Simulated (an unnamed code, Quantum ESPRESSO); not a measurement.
# Ni: work function by face, part 3 of 7

Which face of Ni holds its electrons most tightly, and does packing explain the order?

Quantum ESPRESSO 7.5; plane-wave DFT, PBE, GBRV ultrasoft pseudopotentials; geometry and cross-check by the unnamed code with PAW datasets.

So far. Step 2 (Geometry from the unnamed code of (111)):  Held were the atoms numbered 3; the forces quoted are those on the free ones.

### 5. Self-consistent run of (111), PBEsol

The same atoms under a second functional.

Level of this step: plane-wave DFT, PBEsol, GBRV ultrasoft pseudopotentials (Quantum ESPRESSO 7.5).

Input file 111.pbesol.in:

```
&control
  prefix = '111.pbesol'
  outdir = './out'
  pseudo_dir = './pseudo'
  calculation = 'scf'
  tprnfor = .true.
/
&system
  ibrav = 0
  nat = 5
  ntyp = 1
  ecutwfc = 40
  ecutrho = 200
  occupations = 'smearing'
  smearing = 'mv'
  degauss = 0.02
  nspin = 2
  starting_magnetization(1) = 0.12
/
&electrons
  conv_thr = 1e-07
  mixing_beta = 0.4
  electron_maxstep = 120
  mixing_mode = 'local-TF'
/
ATOMIC_SPECIES
  Ni  58.6934  ni_pbesol_v1.4.uspp.F.UPF
CELL_PARAMETERS angstrom
  2.48901586975992 0.00000000000000 0.00000000000000
  1.24450793487996 2.15555097363471 0.00000000000000
  0.00000000000000 0.00000000000000 24.12909179020000
ATOMIC_POSITIONS crystal
  Ni  0.666666666667 0.666666666667 0.332744791999
  Ni  0.000000000000 -0.000000000000 0.415799910251
  Ni  0.333333333333 0.333333333333 0.500000000000
  Ni  0.666666666667 0.666666666667 0.584199870084
  Ni  -0.000000000000 -0.000000000000 0.667254826827
K_POINTS automatic
  12 12 1 0 0 0
```

Command:

```sh
$ OMP_NUM_THREADS=1 mpirun -n 8 pw.x -nk 8 -in 111.pbesol.in > 111.pbesol.out
```

Numbers of over 12 decimals in the logs are rounded to 6 here.

Output:

```text
[banner, memory and clock lines left out]
Program PWSCF v.7.5 starts
[...]
Message from routine setup:
[...]
number of electrons       =        90.00
     number of Kohn-Sham states=           54
     kinetic-energy cutoff     =      40.0000  Ry
     charge density cutoff     =     200.0000  Ry
[...]
number of k points=    19  Marzari-Vanderbilt smearing, width (Ry)=  0.0200
[...]
Dense  grid:    41833 G-vectors     FFT dimensions: (  24,  24, 216)
[...]
negative rho (up, down):  1.253E-03 9.841E-04
     Starting wfcs are   65 randomized atomic wfcs
[...]
negative rho (up, down):  1.927E-01 1.873E-01
[...]
estimated scf accuracy    <    1467.56898902 Ry
     total magnetization       =     0.71 Bohr mag/cell
     absolute magnetization    =     0.83 Bohr mag/cell
[...]
negative rho (up, down):  9.048E-02 8.756E-02
[...]
estimated scf accuracy    <      16.49576502 Ry
     total magnetization       =     5.26 Bohr mag/cell
     absolute magnetization    =     5.68 Bohr mag/cell
[...]
negative rho (up, down):  3.217E-02 3.083E-02
[...]
estimated scf accuracy    <       2.40796667 Ry
     total magnetization       =     3.77 Bohr mag/cell
     absolute magnetization    =     4.41 Bohr mag/cell
[...]
negative rho (up, down):  9.786E-03 9.230E-03
[...]
estimated scf accuracy    <      12.08488101 Ry
     total magnetization       =     4.01 Bohr mag/cell
     absolute magnetization    =     4.57 Bohr mag/cell
[...]
negative rho (up, down):  2.578E-03 2.391E-03
[...]
estimated scf accuracy    <       3.03882336 Ry
     total magnetization       =     3.68 Bohr mag/cell
     absolute magnetization    =     4.24 Bohr mag/cell
[...]
negative rho (up, down):  1.576E-03 1.592E-03
[...]
estimated scf accuracy    <       1.94409814 Ry
     total magnetization       =     3.66 Bohr mag/cell
     absolute magnetization    =     4.20 Bohr mag/cell
[...]
negative rho (up, down):  8.774E-04 8.926E-04
[...]
estimated scf accuracy    <       0.76340367 Ry
     total magnetization       =     3.50 Bohr mag/cell
     absolute magnetization    =     4.04 Bohr mag/cell
[...]
negative rho (up, down):  1.157E-05 1.210E-05
[...]
estimated scf accuracy    <       0.55985047 Ry
     total magnetization       =     3.50 Bohr mag/cell
     absolute magnetization    =     4.00 Bohr mag/cell
[...]
estimated scf accuracy    <       0.54229376 Ry
     total magnetization       =     3.42 Bohr mag/cell
     absolute magnetization    =     3.89 Bohr mag/cell
[...]
negative rho (up, down):  6.394E-02 6.381E-02
[...]
estimated scf accuracy    <       0.35742608 Ry
     total magnetization       =     3.49 Bohr mag/cell
     absolute magnetization    =     3.96 Bohr mag/cell
[...]
negative rho (up, down):  3.482E-02 3.420E-02
[...]
estimated scf accuracy    <       0.41457987 Ry
     total magnetization       =     3.81 Bohr mag/cell
     absolute magnetization    =     4.32 Bohr mag/cell
[...]
negative rho (up, down):  8.494E-02 8.319E-02
[...]
estimated scf accuracy    <       0.61490380 Ry
     total magnetization       =     3.77 Bohr mag/cell
     absolute magnetization    =     4.39 Bohr mag/cell
[...]
negative rho (up, down):  1.914E-02 1.813E-02
[...]
estimated scf accuracy    <       0.09987213 Ry
     total magnetization       =     3.65 Bohr mag/cell
     absolute magnetization    =     4.25 Bohr mag/cell
[...]
negative rho (up, down):  3.291E-02 3.105E-02
[...]
estimated scf accuracy    <       0.26370507 Ry
     total magnetization       =     3.58 Bohr mag/cell
     absolute magnetization    =     4.17 Bohr mag/cell
[...]
negative rho (up, down):  2.328E-02 2.244E-02
[...]
estimated scf accuracy    <       0.00653101 Ry
     total magnetization       =     3.60 Bohr mag/cell
     absolute magnetization    =     4.17 Bohr mag/cell
[...]
negative rho (up, down):  1.277E-02 1.245E-02
[...]
estimated scf accuracy    <       0.01143898 Ry
     total magnetization       =     3.58 Bohr mag/cell
     absolute magnetization    =     4.13 Bohr mag/cell
[...]
negative rho (up, down):  2.822E-03 2.828E-03
[...]
estimated scf accuracy    <       0.00183918 Ry
     total magnetization       =     3.58 Bohr mag/cell
     absolute magnetization    =     4.13 Bohr mag/cell
[...]
negative rho (up, down):  1.362E-03 1.371E-03
[...]
estimated scf accuracy    <       0.00078102 Ry
     total magnetization       =     3.59 Bohr mag/cell
     absolute magnetization    =     4.13 Bohr mag/cell
[...]
negative rho (up, down):  1.087E-03 1.109E-03
[...]
estimated scf accuracy    <       0.00009122 Ry
     total magnetization       =     3.59 Bohr mag/cell
     absolute magnetization    =     4.13 Bohr mag/cell
[...]
negative rho (up, down):  4.883E-04 5.335E-04
[...]
estimated scf accuracy    <       0.00000395 Ry
     total magnetization       =     3.59 Bohr mag/cell
     absolute magnetization    =     4.13 Bohr mag/cell
[...]
negative rho (up, down):  2.913E-04 3.587E-04
[...]
estimated scf accuracy    <       0.00000129 Ry
     total magnetization       =     3.59 Bohr mag/cell
     absolute magnetization    =     4.13 Bohr mag/cell
[...]
negative rho (up, down):  2.791E-04 3.462E-04
[...]
estimated scf accuracy    <       0.00000019 Ry
     total magnetization       =     3.59 Bohr mag/cell
     absolute magnetization    =     4.13 Bohr mag/cell
[...]
negative rho (up, down):  2.664E-04 3.349E-04
[...]
estimated scf accuracy    <       0.00000012 Ry
     total magnetization       =     3.59 Bohr mag/cell
     absolute magnetization    =     4.14 Bohr mag/cell
[...]
negative rho (up, down):  2.631E-04 3.317E-04
[...]
the Fermi energy is     4.5072 ev
!    total energy              =   -1715.30840527 Ry
     estimated scf accuracy    <       0.00000002 Ry
     smearing contrib. (-TS)   =      -0.00021496 Ry
     internal energy E=F+TS    =   -1715.30819031 Ry
[...]
one-electron contribution =  -14906.35334929 Ry
     hartree contribution      =    7466.78441541 Ry
     xc contribution           =    -175.76559047 Ry
     ewald contribution        =    5900.02633403 Ry
     total magnetization       =     3.59 Bohr mag/cell
     absolute magnetization    =     4.14 Bohr mag/cell
     convergence has been achieved in  24 iterations
     negative rho (up, down):  2.631E-04 3.317E-04
[...]
Total force =     0.018871     Total SCF correction =     0.001438
[...]
```

This step gave:

```
free energy   : -23337.9598 eV
Fermi energy  : 4.507 eV
magnetization : 3.59 μB
site moments  : 0.7729, 0.7733, 0.73, 0.7733, 0.7729 μB
```

### 6. Potential by pp.x of (111)

Input file 111.pbesol.pot.in:

```
&inputpp
  prefix = '111.pbesol'
  outdir = './out'
  filplot = '111.pbesol.pot.dat'
  plot_num = 11
/
```

Command:

```sh
$ OMP_NUM_THREADS=1 mpirun -n 8 pp.x -in 111.pbesol.pot.in > 111.pbesol.pot.out
```

Numbers from this step:

```
work function of the upper face                                       : 5.167 eV
slope of the potential above                                          : 5.24e-4 eV/Å
upper vacuum line continued to the top atoms, over the Fermi level    : 5.164 eV
work function of the lower face                                       : 5.168 eV
slope of the potential below                                          : -4.58e-5 eV/Å
lower vacuum line continued to the bottom atoms, over the Fermi level : 5.168 eV
```

On (111) the work function under PBEsol lies +0.13 eV from PBE's.

### 7. Geometry from the unnamed code of (100)

Level of this step: plane-wave DFT, PBE, unnamed-code PAW (unnamed code).

Input file input.yaml:

```yaml
crystal:
  lattice:
    - [2.4890158698, 0.0, 0.0]
    - [0.0, 2.4890158698, 0.0]
    - [0.0, 0.0, 23.04]
  atoms:
    - { symbol: Ni, position: [0.0, 0.0, 0.3472222222], spin: 0.7 }
    - { symbol: Ni, position: [0.5, 0.5, 0.4236111111], spin: 0.7 }
    - { symbol: Ni, position: [0.0, 0.0, 0.5], spin: 0.7 }
    - { symbol: Ni, position: [0.5, 0.5, 0.5763888889], spin: 0.7 }
    - { symbol: Ni, position: [0.0, 0.0, 0.6527777778], spin: 0.7 }
magnetization:
  spin_polarized: true
kpoints:
  mp_grid: { grid: [12, 12, 1] }
hamiltonian:
  xc: pbe
scf:
  occupations: { method: fermi_dirac, width: 0.1 }
  convergence: { dr2_threshold: 1.0e-08 }
efield:
  axis: 3
  dipole_correction: true
  ramp_position: 0.97
  ramp_width: 0.04
relax:
  f_tol: 0.01
  constraints: [{ sites: [2] }]
output:
  write_potential: true
  write_density: true
  volumetric_format: npy
```

Command:

```sh
$ dft run input.yaml --threads 8 --pin off --max-ram 16384MiB --backend cpu --events-out ev --progress --plain --runs-dir out
```

Output:

```text
[...]
Crystal: 5 atoms, lattice volume = 142.737 Å³
Basis set: ecut = 420 eV, 2789 PW (Γ), exchange–correlation on 36×36×320 points (8 copies of the dense FFT grid, shifted against one another)
Bands: 57, of which v1, the nominal top of the filled ones, is band 45 counted from 1 (44 counted from 0)
Symmetry: 8 space group operations
k-points: 28 of 144
[...]
Starting moments: Σ|m| = 3.5 μB on 5 of 5 sites
[...]
SCF iter   1: F=—  HF=-29192.217723 eV  |F-HF|=—  |Δ(HF+E_count)|=         —  Δρ=2.89e-2 (↑1.53e-2 ↓2.89e-2)  dr2=4.72e0  dr2_m=3.38e-1  M=3.760 μB ∫|m|=3.925 μB  β_m=1.00  ethr=3.10e-3  p=-0.000 e·Å  D=-2.10e-5 V/Å  ΔV_dip=0.00 eV  dr2_dipole=6.57e-8  V_vac-E_F(+/−)=7.20/7.20 eV  ⟨swp⟩=10.0  Hψ=15544  notcnv=0  defer=54
[...]
SCF iter  17: F=-29196.982533 eV  HF=-29196.982533 eV  |F-HF|=3.94e-9  |Δ(HF+E_count)|=  1.82e-10  Δρ=9.56e-7 (↑1.95e-7 ↓9.56e-7)  dr2=3.63e-9  dr2_m=2.05e-10  M=3.408 μB ∫|m|=3.859 μB  ethr=4.87e-12  p=-0.000 e·Å  D=-1.59e-5 V/Å  ΔV_dip=0.00 eV  dr2_dipole=8.54e-10  V_vac-E_F(+/−)=4.90/4.90 eV  ⟨swp⟩=6.3  Hψ=19337  notcnv=0
SCF 1 converged in 17 iterations: F = -29196.982533 eV  dr2 = 3.63e-9
[...]
relax step   1: F+E_penalty+E_count = -29196.98253301 eV  Δ(F+E_penalty+E_count) = +0.000e0 eV  max|allowed force component| = 3.679e-1 eV/Å  Δτ_max = 0.0000 Å  (17 SCF iters, accepted)
[...]
SCF iter  13: F=-29196.995084 eV  HF=-29196.995084 eV  |F-HF|=7.28e-11  |Δ(HF+E_count)|=   2.94e-9  Δρ=7.59e-7 (↑3.76e-7 ↓7.59e-7)  dr2=1.19e-9  dr2_m=2.50e-10  M=3.405 μB ∫|m|=3.854 μB  ethr=1.00e-12  p=-0.000 e·Å  D=-1.39e-5 V/Å  ΔV_dip=0.00 eV  dr2_dipole=1.52e-10  V_vac-E_F(+/−)=4.90/4.90 eV  ⟨swp⟩=5.8  Hψ=18613  notcnv=0
SCF 2 converged in 13 iterations: F = -29196.995084 eV  dr2 = 1.19e-9
relax step   2: F+E_penalty+E_count = -29196.99508449 eV  Δ(F+E_penalty+E_count) = -1.255e-2 eV  max|allowed force component| = 2.473e-1 eV/Å  Δτ_max = 0.0194 Å  (13 SCF iters, accepted)
SCF iter   1: F=—  HF=-29197.007635 eV  |F-HF|=—  |Δ(HF+E_count)|=         —  Δρ=2.35e-3 (↑1.91e-3 ↓2.35e-3)  dr2=2.17e-2  dr2_m=2.85e-3  M=3.419 μB ∫|m|=3.864 μB  β_m=1.00  ethr=2.34e-4  p=-0.000 e·Å  D=-7.28e-6 V/Å  ΔV_dip=0.00 eV  dr2_dipole=3.73e-9  V_vac-E_F(+/−)=4.87/4.87 eV  ⟨swp⟩=4.6  Hψ=7727  notcnv=0  defer=178
[...]
SCF iter  13: F=-29197.003893 eV  HF=-29197.003893 eV  |F-HF|=2.28e-9  |Δ(HF+E_count)|=  1.93e-10  Δρ=8.87e-7 (↑4.13e-7 ↓8.87e-7)  dr2=2.50e-9  dr2_m=1.15e-10  M=3.400 μB ∫|m|=3.848 μB  ethr=5.17e-12  p=-0.000 e·Å  D=-9.90e-6 V/Å  ΔV_dip=0.00 eV  dr2_dipole=4.63e-10  V_vac-E_F(+/−)=4.90/4.90 eV  ⟨swp⟩=6.8  Hψ=20044  notcnv=0
SCF 3 converged in 13 iterations: F = -29197.003893 eV  dr2 = 2.50e-9
relax step   3: F+E_penalty+E_count = -29197.00389308 eV  Δ(F+E_penalty+E_count) = -8.809e-3 eV  max|allowed force component| = 1.797e-2 eV/Å  Δτ_max = 0.0308 Å  (13 SCF iters, accepted)
SCF iter   1: F=—  HF=-29197.003948 eV  |F-HF|=—  |Δ(HF+E_count)|=         —  Δρ=1.41e-4 (↑1.06e-4 ↓1.41e-4)  dr2=6.73e-5  dr2_m=8.10e-6  M=3.400 μB ∫|m|=3.847 μB  β_m=1.00  ethr=7.23e-7  p=-0.000 e·Å  D=-1.02e-5 V/Å  ΔV_dip=0.00 eV  dr2_dipole=2.51e-11  V_vac-E_F(+/−)=4.91/4.91 eV  ⟨swp⟩=2.7  Hψ=6119  notcnv=0  defer=174
[...]
SCF iter  11: F=-29197.003932 eV  HF=-29197.003932 eV  |F-HF|=5.38e-9  |Δ(HF+E_count)|=  3.24e-10  Δρ=1.45e-6 (↑3.02e-7 ↓1.45e-6)  dr2=5.87e-9  dr2_m=4.41e-10  M=3.400 μB ∫|m|=3.848 μB  ethr=1.00e-12  p=-0.000 e·Å  D=-1.02e-5 V/Å  ΔV_dip=0.00 eV  dr2_dipole=5.43e-11  V_vac-E_F(+/−)=4.90/4.90 eV  ⟨swp⟩=6.0  Hψ=18436  notcnv=0
SCF 4 converged in 11 iterations: F = -29197.003932 eV  dr2 = 5.87e-9
[...]
relax step   4: F+E_penalty+E_count = -29197.00393183 eV  Δ(F+E_penalty+E_count) = -3.875e-5 eV  max|allowed force component| = 3.018e-4 eV/Å  Δτ_max = 0.0015 Å  (11 SCF iters, accepted)
NSCF: frozen V_eff on 28 k-points
[...]
SCF converged after 11 iterations
Magnetization: 3.4004 μB (46.7002 up, 43.2998 down)
Absolute magnetization: 3.8518 μB (∫|ρ↑−ρ↓|, with the PAW one-centre terms)
[...]
Per-site moments (μB) at R_I (Å): [(0.766936, 1.008501), (0.689055, 1.008501), (0.682361, 1.026719), (0.689054, 1.008501), (0.766935, 1.008501)]
Free energy (F): -29197.003932 eV
[...]
Internal energy: -29196.717684 eV  (E = F + TS)
E sigma→0 (E₀):  -29196.860808 eV
Entropy (-TS):   -0.286248 eV (-57.250 meV/atom)
Fermi energy:    3.958008 eV
Dipole field:    D = -0.000022 V/Å  (p = -0.000017 e·Å, saw-weighted, corrected)
Work function:   Φ+ = 4.9048 eV   Φ− = 4.9044 eV
[...]
--- Forces (eV/Å), atoms counted from 1 ---
  atom   1  Ni    -0.00000000     0.00000000    -0.00008180
  atom   2  Ni     0.00000000     0.00000000    -0.00030113
  atom   3  Ni     0.00000000     0.00000000    -0.00001074
  atom   4  Ni    -0.00000000     0.00000000     0.00030182
  atom   5  Ni    -0.00000000     0.00000000     0.00009507
  max |Σ_I F_I| component: 3.23e-6 eV/Å
--- Band table (eV; the first three rows and the last of 56) ---
  k-point 0 ↑: bands = [... 41 lower, 2.8281, 3.1285, 3.1404, 3.1404, 3.3112, 3.3863, 3.4170, 3.4170, ... 8 higher]
  k-point 1 ↑: bands = [... 41 lower, 2.9089, 2.9781, 3.0042, 3.2337, 3.2509, 3.3272, 3.3578, 3.4365, ... 8 higher]
  k-point 2 ↑: bands = [... 41 lower, 2.8155, 2.8426, 2.8474, 3.1491, 3.2083, 3.3834, 3.4218, 3.8671, ... 8 higher]
  k-point 27 ↓: bands = [... 41 lower, 4.3001, 4.4114, 4.6032, 4.6032, 7.1489, 7.1489, 9.0340, 9.0340, ... 8 higher]
--- Relaxed structure (4 steps of the walk, 4 accepted, 0 SCFs on fresh bases) ---
  F+E_penalty+E_count = -29197.00393183 eV   max|allowed force component| = 3.018e-4 eV/Å
  atoms:
    - { symbol: Ni, position: [0, 0.0, 0.349335] }
    - { symbol: Ni, position: [0.5, 0.5, 0.422988] }
    - { symbol: Ni, position: [0.0, 0.0, 0.5] }
    - { symbol: Ni, position: [0.5, 0.5, 0.577012] }
    - { symbol: Ni, position: [0, 0.0, 0.650665] }
```

It took 33 s on 8 threads; peak memory 0.8 GiB; 4.1 min of CPU time.

Relaxation path:

| step | energy less that of the first step (eV) | largest force component (eV/Å) |
| --- | --- | --- |
| 1 | 0.0000 | 0.3679 |
| 2 | -0.0126 | 0.2473 |
| 3 | -0.0214 | 0.0180 |
| 4 | -0.0214 | 0.0003 |

Forces are held to the 8 operations that the run works with; a distortion that breaks them can't arise in this run.

The atoms that moved most (Å):

| atom | dx | dy | dz | length |
| --- | --- | --- | --- | --- |
| Ni5 | 0.000 | 0.000 | -0.049 | 0.049 |
| Ni1 | 0.000 | 0.000 | 0.049 | 0.049 |
| Ni2 | 0.000 | 0.000 | -0.014 | 0.014 |
| Ni4 | 0.000 | 0.000 | 0.014 | 0.014 |

The relaxation lowers the energy by 4 meV an atom. Held were the atoms numbered 3; the forces quoted are those on the free ones.

This step gave:

| Quantity | Value |
| --- | --- |
| free energy | -29197.0039 eV |
| energy at zero smearing | -29196.8608 eV |
| smearing term TS | 0.2862 eV |
| Fermi energy | 3.958 eV |
| magnetization | 3.400 μB |
| absolute magnetization | 3.852 μB |
| site moments | 0.7669, 0.6891, 0.6824, 0.6891, 0.7669 μB |
| symmetry operations | 8 |
| work function of the upper face | 4.905 eV |
| work function of the lower face | 4.904 eV |
| dipole along the normal | -1.73e-5 e·Å |

[end of part 3 of 7]

[Logs are printed without paths, hosts, clocks, repeated set-up lines and the standing remarks that a program may print on its own settings, such as how far it seeks lower states.]

[Hosts, paths, dates, database ids (printed as entryN), source tags and the programs' standing remarks are cut or masked in the printed files.]

[Maps of the electrostatic potential energy from the unnamed code leave out the sawtooth potential of an applied field or a dipole correction, so their vacuum need not be flat; planar profiles and work functions include it.]
